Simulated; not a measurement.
# 1 ML Ni on Cu(111), fcc site, 2 substrate layers: parallel and opposed starts

A self-consistent run ends on one state, which hangs on the start. Several orders of 1 ML Ni on Cu(111), fcc site, 2 substrate layers are therefore started and their energies compared.

Program: an electronic-structure code. Level of theory: PBE; plane-wave spin-polarised DFT, collinear, PAW, self-consistent single point; PAW set soft_1. Results are calculated unless marked as measured.

In doubt: couplings from runs with rigid moments are approximate, which bears on exchange couplings and what follows from them.

## (1) Starting point

The cell holds 3 atoms: 2 Cu and 1 Ni. Cell: a = 2.556 Å, b = 2.556 Å, c = 18.127 Å, α = 90.0°, β = 90.0°, γ = 120.0°. pseudomorphic film on the measured substrate lattice, hard-sphere layer spacings, unrelaxed, 14 A of vacuum. Vacuum lies along c.

## (2) Start 1: ferro +

The first start has every moment pointing the same way.

Contents of input.yaml:

```yaml
crystal:
  lattice:
    - [2.556191, 0.0, 0.0]
    - [-1.278096, 2.213726, 0.0]
    - [0.0, 0.0, 18.127407]
  atoms:
    - { symbol: Cu, position: [0.0, 0.0, 0.386156] }
    - { symbol: Cu, position: [0.666667, 0.333333, 0.501292] }
    - { symbol: Ni, position: [0.333333, 0.666667, 0.613844], spin: 1.0 }
magnetization:
  spin_polarized: true
kpoints:
  mp_grid: { grid: [20, 20, 1] }
hamiltonian:
  xc: pbe
  pseudopotentials: { kind: paw, paw: { folder: soft_1 } }
scf:
  occupations: { method: fermi_dirac, width: 0.05 }
  lower_state_search: "off"
checkpoint:
  write: ground.run
  compress: false
  write_wavefunctions: false
  write_every: 100000
output:
  write_density: true
  write_potential: true
  elf: true
  volumetric_format: npy
```

Started as:

```
dft run input.yaml --threads 4 --pin off --max-ram 8192MiB --backend cpu --events-out ev --progress --plain --runs-dir out
```

Numbers of over 12 decimals in the logs are rounded to 6 here.

Output:

```text
Warning: the atoms were moved onto the symmetric positions of the space group found under crystal.symmetry.tolerance 1.0e-5 (fractional; no operation is sought that the atoms, as they stand in a round, miss by more than twice it, and no atom is moved by as much as it), and the run uses the moved positions. Before a round's move an operation carried an atom to 2.56e-6 Å from where it should land, the largest such dist [...]
Engine: dft, aarch64-unknown-linux-gnu
Pseudopotentials: kind: paw
Pseudopotential: Cu, paw, valence charge 19, recommended cutoff 420 eV (normal), soft_1/Cu.paw
Pseudopotential: Ni, paw, valence charge 18, recommended cutoff 420 eV (normal), soft_1/Ni.paw
Functional definition: PBE
  parameter kappa = 0.804
  parameter beta = 0.066725
  exchange = pbe_x(kappa = kappa, mu = beta*pi^2/3)
  correlation = pbe_c(beta = beta)
Crystal: 3 atoms, lattice volume = 102.578 Å³
Basis set: ecut = 420 eV, 2047 PW (Γ)
Bands: 35, of which v1, the nominal top of the filled ones, is band 28 counted from 1 (27 counted from 0)
Symmetry: 6 space group operations
Space group: P3m1 (ITA 156), of the structure as read, at distance tolerance 4.7e-5 Å
Magnetic group: BNS 156.49 (UNI 1279), of the structure as read, at distance tolerance 4.7e-5 Å
k-points: 44 of 400 (time reversal used)
Non-local potential: Cu, projectors of the file, l = 0: 3, l = 1: 2, l = 2: 3, l = 3: 1
Non-local potential: Ni, projectors of the file, l = 0: 3, l = 1: 2, l = 2: 3, l = 3: 1
PAW form: soft (Blöchl's): semilocal exchange-correlation on the pseudo side does not see the compensation charge
PAW one-centre angular grid: Cu, 590 points (default); XC on 64 Gauss nodes
PAW one-centre angular grid: Ni, 590 points (default); XC on 64 Gauss nodes
Initial density: superposition of atomic densities (neutral atoms: chi_scale 0, normalization atom)
Starting moments: Σ|m| = 1 μB on 1 of 3 sites
Initial wavefunctions: pseudopotential atomic-orbital guess
Functional: x = pbe(κ = 0.804, μ = 0.219515), c = pbe(β = 0.066725)
SCF iter   1: F=—  HF=-19095.511214 eV  |F-HF|=—  |Δ(HF+E_count)|=         —  Δρ=1.68e-1 (↑1.25e-1 ↓1.68e-1)  dr2=1.38e2  dr2_m=1.69e0  M=0.051 μB ∫|m|=0.102 μB  β_m=0.30  ethr=3.10e-3  ⟨swp⟩=8.5  Hψ=14628  notcnv=0  defer=14
preconditioner: auto → LDOS  [metal: Δε(μ)=0.004 eV  Ē_g=8.235 eV  σ=0.050 eV  W_gap=0.02  n_scr=14 (ndim 8)  ℏωp=20.7 eV  f_vac=0.590  D(μ)=5.85/eV (n_scr^D=72)]
spin=Collinear: LDOS preconditioning applied to the charge; magnetization (m = ρ↑ − ρ↓) channel mixes plain (no charge-response kernel on spin).
SCF iter   2: F=—  HF=-19090.164465 eV  |F-HF|=—  |Δ(HF+E_count)|=    5.35e0  Δρ=4.90e-2 (↑4.90e-2 ↓4.16e-2)  dr2=7.98e0  dr2_m=3.14e-2  M=0.486 μB ∫|m|=0.588 μB  β_m=0.30  ethr=3.10e-3  ⟨swp⟩=3.2  Hψ=7639  notcnv=0  defer=119
SCF iter   3: F=—  HF=-19089.036120 eV  |F-HF|=—  |Δ(HF+E_count)|=    1.13e0  Δρ=3.33e-2 (↑1.39e-2 ↓3.33e-2)  dr2=4.30e0  dr2_m=2.03e-1  M=0.230 μB ∫|m|=0.399 μB  β_m=0.30  ethr=3.10e-3  ⟨swp⟩=2.4  Hψ=6603  notcnv=0  defer=134
SCF iter   4: F=—  HF=-19088.939394 eV  |F-HF|=—  |Δ(HF+E_count)|=   9.67e-2  Δρ=1.46e-2 (↑1.17e-2 ↓1.46e-2)  dr2=5.75e-1  dr2_m=2.99e-3  M=0.511 μB ∫|m|=0.590 μB  β_m=1.00  ethr=3.10e-3  ⟨swp⟩=2.1  Hψ=3764  notcnv=0  defer=133
SCF iter   5: F=—  HF=-19088.898412 eV  |F-HF|=—  |Δ(HF+E_count)|=   4.10e-2  Δρ=8.60e-3 (↑6.94e-3 ↓8.60e-3)  dr2=3.47e-1  dr2_m=9.01e-4  M=0.512 μB ∫|m|=0.616 μB  β_m=1.00  ethr=1.03e-3  ⟨swp⟩=2.0  Hψ=3844  notcnv=0  defer=130
SCF iter   6: F=—  HF=-19088.904871 eV  |F-HF|=—  |Δ(HF+E_count)|=   6.46e-3  Δρ=8.50e-3 (↑2.09e-3 ↓8.50e-3)  dr2=7.95e-2  dr2_m=1.50e-2  M=0.423 μB ∫|m|=0.543 μB  β_m=0.30  ethr=6.20e-4  ⟨swp⟩=3.0  Hψ=4331  notcnv=0  defer=129
SCF iter   7: F=—  HF=-19088.907958 eV  |F-HF|=—  |Δ(HF+E_count)|=   3.09e-3  Δρ=2.67e-3 (↑2.67e-3 ↓9.97e-4)  dr2=1.18e-2  dr2_m=1.13e-3  M=0.461 μB ∫|m|=0.575 μB  β_m=1.00  ethr=1.42e-4  ⟨swp⟩=2.9  Hψ=5024  notcnv=0  defer=126
SCF iter   8: F=—  HF=-19088.908216 eV  |F-HF|=—  |Δ(HF+E_count)|=   2.58e-4  Δρ=9.90e-4 (↑9.90e-4 ↓5.22e-4)  dr2=1.20e-3  dr2_m=3.31e-4  M=0.447 μB ∫|m|=0.565 μB  β_m=0.30  ethr=2.11e-5  ⟨swp⟩=2.2  Hψ=4774  notcnv=0  defer=129
SCF iter   9: F=—  HF=-19088.908614 eV  |F-HF|=—  |Δ(HF+E_count)|=   3.99e-4  Δρ=1.28e-3 (↑5.07e-4 ↓1.28e-3)  dr2=8.33e-4  dr2_m=7.10e-4  M=0.439 μB ∫|m|=0.556 μB  β_m=0.30  ethr=2.14e-6  ⟨swp⟩=2.1  Hψ=4573  notcnv=0  defer=129
Mixer restart at iter 9: flushing history
spin-set hold released at iteration 9 (site moments contracting): the magnetisation degrees of freedom join the quasi-Newton model from the next iteration; the mixer history was flushed
[...]
SCF iter  13: F=—  HF=-19088.908988 eV  |F-HF|=—  |Δ(HF+E_count)|=   6.57e-5  Δρ=3.88e-4 (↑3.60e-4 ↓3.88e-4)  dr2=3.32e-4  dr2_m=6.58e-6  M=0.414 μB ∫|m|=0.523 μB  β_m=0.51  ethr=6.73e-7  ⟨swp⟩=2.0  Hψ=4451  notcnv=0  defer=127
SCF iter  14: F=—  HF=-19088.908972 eV  |F-HF|=—  |Δ(HF+E_count)|=   1.57e-5  Δρ=1.07e-4 (↑8.63e-5 ↓1.07e-4)  dr2=4.22e-6  dr2_m=6.93e-6  M=0.414 μB ∫|m|=0.524 μB  β_m=0.68  ethr=5.92e-7  ⟨swp⟩=2.1  Hψ=4428  notcnv=0  defer=127
SCF iter  15: F=—  HF=-19088.908970 eV  |F-HF|=—  |Δ(HF+E_count)|=   1.47e-6  Δρ=1.08e-4 (↑1.08e-4 ↓9.40e-5)  dr2=2.74e-5  dr2_m=1.16e-6  M=0.414 μB ∫|m|=0.522 μB  β_m=0.68  ethr=7.54e-9  ⟨swp⟩=3.0  Hψ=6916  notcnv=0  defer=127
SCF iter  16: F=—  HF=-19088.908969 eV  |F-HF|=—  |Δ(HF+E_count)|=   1.69e-6  Δρ=5.99e-5 (↑5.62e-5 ↓5.99e-5)  dr2=9.07e-6  dr2_m=3.13e-7  M=0.413 μB ∫|m|=0.521 μB  β_m=0.61  ethr=7.54e-9  ⟨swp⟩=2.0  Hψ=5444  notcnv=0  defer=127
SCF iter  17: F=—  HF=-19088.908968 eV  |F-HF|=—  |Δ(HF+E_count)|=   8.82e-7  Δρ=1.09e-5 (↑1.09e-5 ↓9.94e-6)  dr2=2.99e-7  dr2_m=2.81e-8  M=0.412 μB ∫|m|=0.520 μB  β_m=0.58  ethr=7.54e-9  ⟨swp⟩=2.1  Hψ=4249  notcnv=0  defer=127
iter 18 did not close the SCF: its close was put off for a magnetic moment that had not settled (scf_convergence_deferred on its scf_iter line)
SCF iter  18: F=-19088.908969 eV  HF=-19088.908968 eV  |F-HF|=2.97e-7  |Δ(HF+E_count)|=   5.51e-7  Δρ=6.41e-6 (↑3.33e-6 ↓6.41e-6)  dr2=1.41e-8  dr2_m=1.60e-8  M=0.412 μB ∫|m|=0.519 μB  β_m=0.79  ethr=1.79e-10  ⟨swp⟩=10.2  Hψ=11786  notcnv=0
iter 19 did not close the SCF: its close was put off for a magnetic moment that had not settled (scf_convergence_deferred on its scf_iter line)
SCF iter  19: F=-19088.908969 eV  HF=-19088.908969 eV  |F-HF|=8.80e-9  |Δ(HF+E_count)|=   3.02e-7  Δρ=3.38e-6 (↑1.64e-6 ↓3.38e-6)  dr2=9.39e-9  dr2_m=4.50e-9  M=0.412 μB ∫|m|=0.519 μB  β_m=0.90  ethr=2.52e-11  ⟨swp⟩=2.8  Hψ=9253  notcnv=0
SCF iter  20: F=-19088.908969 eV  HF=-19088.908969 eV  |F-HF|=3.88e-9  |Δ(HF+E_count)|=   2.24e-8  Δρ=1.59e-6 (↑9.16e-7 ↓1.59e-6)  dr2=5.46e-9  dr2_m=3.64e-10  M=0.412 μB ∫|m|=0.519 μB  ethr=1.68e-11  ⟨swp⟩=2.6  Hψ=9213  notcnv=0
SCF 1 converged in 20 iterations: F = -19088.908969 eV  dr2 = 5.46e-9
  greatest PAW one-centre occupation: 1.001 electrons in one spin orbital (limit 2), on the Ni atom at site 2 (counted from 0), in its partial waves of l = 1
WARN: The output density's exchange-correlation potential varies sharply where the density is thin. Do not read a vacuum level from v_tot or v_xc, or from such a field of the output density. On a cell that repeats whose density bears no net charge and no dipole along the vacuum's axis use v_es (v_loc + v_h of the components); under efield.dipole_correction with no amplitude use v_es + v_field, which holds any externa [...]
SCF converged after 20 iterations
Magnetization: 0.4116 μB (28.2058 up, 27.7942 down)
Absolute magnetization: 0.5245 μB (∫|ρ↑−ρ↓|, with the PAW one-centre terms)
Spin contamination: 0.0212 ħ² per cell (⟨S²⟩ above its minimum at these occupations)
Per-site moments (μB) at R_I (Å): [(0.00323192, 1.054427), (-0.00360702, 1.038711), (0.449977, 1.038711)]
Free energy (F): -19088.908969 eV
Harris-Foulkes:  -19088.908969 eV  (|F-HF|=3.88e-9)
Internal energy: -19088.885735 eV  (E = F + TS)
E sigma→0 (E₀):  -19088.897352 eV
Entropy (-TS):   -0.023234 eV (-7.745 meV/atom)
Fermi energy:    2.393443 eV
--- Per-component energies (eV) ---
  E_band       = -1809.701093
  E_kinetic    = 860.103939
  E_local      = -80838.307500  (includes V_loc(G=0)·N_el)
  E_nonlocal   = 1667.773330
  E_hartree    = 39455.829202
  E_xc         = -247.706368
  E_vxc        = -319.450645  (∫ρ·V_xc dr)
  E_paw        = -5291.927187  (= ΣΔE_a)
  E_vpaw       = -2091.487750  (= ΣTr[D̂ρ^β])
  E_aug_tail   = 0.002788  (compensation charges beyond the density's cutoff)
  E_ewald      = 25305.346060
  E_smearing   = -0.023234  (= −TS)
  E_closure    = -0.000000  (closes the sum)
  Σ components = -19088.908969   (vs F -19088.908969, Δ=0.00e0)
--- Band table (eV; the first three rows and the last of 88) ---
  k-point 0 ↑: bands = [... 24 lower, 0.7358, 0.9460, 0.9460, 1.3402, 2.0029, 2.0029, 2.7038, 6.7952, ... 3 higher]
  k-point 1 ↑: bands = [... 24 lower, 0.7411, 0.9033, 0.9635, 1.4502, 1.8969, 1.9984, 2.9545, 6.8659, ... 3 higher]
  k-point 2 ↑: bands = [... 24 lower, 0.7546, 0.8726, 1.0220, 1.4507, 1.9766, 1.9855, 3.4754, 7.0777, ... 3 higher]
  k-point 43 ↓: bands = [... 24 lower, 1.4748, 1.5798, 2.2401, 5.9898, 6.2977, 7.4120, 7.8201, 8.7243, ... 3 higher]
```

Elapsed: 16 s, on 4 threads of Arm Neoverse V2, shared host; peak memory 0.6 GiB.

Site moment by atom:

| atom | site moment (μB) |
| --- | --- |
| Cu1 | 0.003 |
| Cu2 | -0.004 |
| Ni3 | 0.450 |

The run ends ferromagnetic, with moments up to 0.450 μB.

Spin density in the ca plane at fractional y = 0.000, with atoms of Cu within 0.2 Å of it.

Ten even steps from '0' (-0.76 × 1e-2 e/Å³) to '9' (4.33 × 1e-2 e/Å³), each cell a mean:
```
11111111111111111111111100000011111111111111
11111111111111111111111100110011111111111111
11111111111111111111111101452111111111111111
11111111111111111111111101693111111111111111
11111111111111111111111101573111111111111111
11111111111111111111111101221011111111111111
11111111111111111111111100000011111111111111
11111111111111110101111100000011111111111111
```
Columns run along c (18.1 Å), rows up along a (2.6 Å). Atoms in or near the plane, at fractional coordinates: Cu at (0.39, 0.00).

Valence density in the ca plane at fractional y = 0.000, with atoms of Cu within 0.2 Å of it. It is the smooth field of the valence electrons, not physical close to the nuclei.

Ten steps, logarithmic in the rise over the least value, from '0' (0 e/Å³) to '9' (54 e/Å³), each cell a mean:
```
00000000000000027851000000000000000000000000
00000000000000014521011000110000000000000000
00000000000000001110011101111000000000000000
00000000000000000000122101221000000000000000
00000000000000001100012101121000000000000000
00000000000000012310011100110000000000000000
00000000000000026741000000000000000000000000
00000000000000038961000000000000000000000000
```
Columns run along c (18.1 Å), rows up along a (2.6 Å). Atoms in or near the plane, at fractional coordinates: Cu at (0.39, 0.00).

ELF in the ca plane at fractional y = 0.000, with atoms of Cu within 0.2 Å of it. It is the smooth field of the valence electrons, not physical close to the nuclei.

Values, 5 rows by 16 columns, each cell a mean:
```
0.00 0.00 0.00 0.01 0.08 0.16 0.27 0.22 0.21 0.23 0.25 0.12 0.01 0.00 0.00 0.00
0.00 0.00 0.00 0.01 0.08 0.18 0.17 0.19 0.18 0.18 0.17 0.10 0.01 0.00 0.00 0.00
0.00 0.00 0.00 0.01 0.09 0.22 0.22 0.18 0.17 0.19 0.17 0.09 0.01 0.00 0.00 0.00
0.00 0.00 0.00 0.01 0.08 0.16 0.17 0.20 0.19 0.19 0.19 0.11 0.01 0.00 0.00 0.00
0.00 0.00 0.00 0.01 0.08 0.16 0.39 0.23 0.23 0.26 0.29 0.12 0.01 0.00 0.00 0.00
```
Columns run along c (18.1 Å), rows up along a (2.6 Å). Atoms in or near the plane, at fractional coordinates: Cu at (0.39, 0.00).

## (3) Start 2: antiferro q=(0,1/2,0) +−

Wavevectors q are in fractions of the reciprocal vectors of the first cell as typed.

Now an order with opposed moments, at the same cutoff and smearing.

This order needs a doubled cell of 6 atoms.

input.yaml, the sections that differ from step 2:

```yaml
crystal:
  lattice:
    - [2.556191, 0.0, 0.0]
    - [-2.556192, 4.427452, 0.0]
    - [0.0, 0.0, 18.127407]
  atoms:
    - { symbol: Cu, position: [0.0, 0.0, 0.386156] }
    - { symbol: Cu, position: [0.0, 0.5, 0.386156] }
    - { symbol: Cu, position: [0.666667, 0.1666665, 0.501292] }
    - { symbol: Cu, position: [0.666667, 0.6666665, 0.501292] }
    - { symbol: Ni, position: [0.333333, 0.3333335, 0.613844], spin: 1.0 }
    - { symbol: Ni, position: [0.333333, 0.8333335, 0.613844], spin: -1.0 }
kpoints:
  mp_grid: { grid: [20, 10, 1] }
# magnetization, hamiltonian, scf, checkpoint: as in step 2
# output: removed
```

Output:

```text
[...]
Crystal: 6 atoms, lattice volume = 205.155 Å³
Basis set: ecut = 420 eV, 4055 PW (Γ)
Bands: 69, of which v1, the nominal top of the filled ones, is band 56 counted from 1 (55 counted from 0)
Symmetry: 2 space group operations
[...]
k-points: 61 of 200 (time reversal used)
[...]
Starting moments: Σ|m| = 2 μB on 2 of 6 sites
Starting magnetic order: antiferromagnet; a translation exchanges its spin sublattices: spin-degenerate at every k-point
[...]
SCF iter   1: F=—  HF=-38191.031778 eV  |F-HF|=—  |Δ(HF+E_count)|=         —  Δρ=1.48e-1 (↑1.48e-1 ↓1.48e-1)  dr2=2.73e2  dr2_m=3.29e0  M=0.000 μB ∫|m|=0.196 μB  β_m=0.30  ethr=3.10e-3  ⟨swp⟩=8.4  Hψ=18814  notcnv=0  defer=70
[...]
SCF iter  24: F=-38177.806091 eV  HF=-38177.806091 eV  |F-HF|=2.11e-10  |Δ(HF+E_count)|=  9.97e-10  Δρ=2.60e-7 (↑2.60e-7 ↓2.60e-7)  dr2=3.31e-10  dr2_m=1.65e-11  M=0.000 μB ∫|m|=0.000 μB  ethr=1.00e-12  ⟨swp⟩=1.5  Hψ=10879  notcnv=0
WARN: the starting moments were not kept: the SCF closed with an absolute magnetisation of 8.7e-6 μB, where they sum to 2 μB in size (2 sites). That is at most 0.1 of that sum. Measured as dr2_m measures the in/out step, that magnetisation stands 5.6e-11 eV from none, at or under the dr2_threshold of 1.0e-7 eV: it is no larger than a step whose dr2_m would equal this threshold. The system may hold no moment; this SCF [...]
SCF 1 converged in 24 iterations: F = -38177.806091 eV  dr2 = 3.31e-10
[...]
SCF converged after 24 iterations
Magnetization: 0.0000 μB (56.0000 up, 56.0000 down)
Absolute magnetization: 0.0000 μB (∫|ρ↑−ρ↓|, with the PAW one-centre terms)
[...]
Per-site moments (μB) at R_I (Å): [(1.3093877025685627e-8, 1.054427), (-1.3093877025685675e-8, 1.054427), (1.0100345715583238e-7, 1.038711), (-1.010034571558324e-7, 1.038711), (2.493624691921594e-6, 1.038711), (-2.493624691921594e-6, 1.038711)]
Free energy (F): -38177.806091 eV
[...]
Internal energy: -38177.757333 eV  (E = F + TS)
E sigma→0 (E₀):  -38177.781712 eV
Entropy (-TS):   -0.048757 eV (-8.126 meV/atom)
Fermi energy:    2.364753 eV
[...]
```

It took 42 s on 4 threads; peak memory 1.2 GiB.

The site moment vanishes on all atoms.

The run ends non-magnetic by the rule used here (no moment over 0.15 μB; the largest is 0.000), 1.97 meV an atom above the first run in free energy.

## (4) Energies of the orders

Lowest of the starts tried; no proof of the ground state; «order kept» is no where a typed moment turned over or fell under 0.15 μB. Ranking, by row:

| typed order | final state | order kept | energy over the lowest (meV an atom) | energy (meV a magnetic atom) | largest moment (μB) | net moment (μB a cell) | atoms |
| --- | --- | --- | --- | --- | --- | --- | --- |
| ferro + | ferromagnetic | yes | 0 | 0 | 0.45 | 0.412 | 3 |
| antiferro q=(0,1/2,0) +- | non-magnetic | no | 1.974 | 5.923 | 0 | 0 | 6 |

## (5) Summary of results

```
lowest state found                : ferromagnetic (typed ferro +)
largest site moment in that state : 0.450 μB
net moment a cell in that state   : 0.41 μB
next state                        : non-magnetic, 5.92 meV a magnetic atom higher
```

In words: Of the runs that finished, the ferromagnetic state from the start «ferro +» lies lowest, with moments up to 0.450 μB, 5.9 meV a magnetic atom below the next, a non-magnetic state. That difference is the free energy gained by forming the moments at this smearing; at zero width it is larger. 1 of 2 starts lost or turned typed moments, so their energies belong to the state reached, not the one typed. A coupling run on the lowest state with moments reads a negative rotation (-0.15 meV a cell at q = (0.00, 0.03, 0.00) of its cell, a point of a coarse mesh), so another order, collinear or not, may lie lower; for orders in the ranking the self-consistent energies outweigh this reading.

Caveats: Only free energies at a smearing of 0.05 eV are compared; with states at the Fermi level the differences shift at zero width. Only 2 distinct collinear end states were compared; further patterns, canted and longer-period orders are not in the ranking. The program's own search for lower states was off in the run that this rests on.

[Logs and program files are shortened in this print: banners, set-up blocks, solver, clock and traceback lines can be left out without a mark of their own.]

[Logs are printed without paths, hosts, clocks, repeated set-up lines and the standing remarks that a program may print on its own settings, such as how far it seeks lower states.]

[Hosts, paths, dates, database ids (printed as entryN), source tags and the programs' standing remarks are cut or masked in the printed files.]

[Where a cell is said to come from a database of computed structures, the database is the Materials Project.]
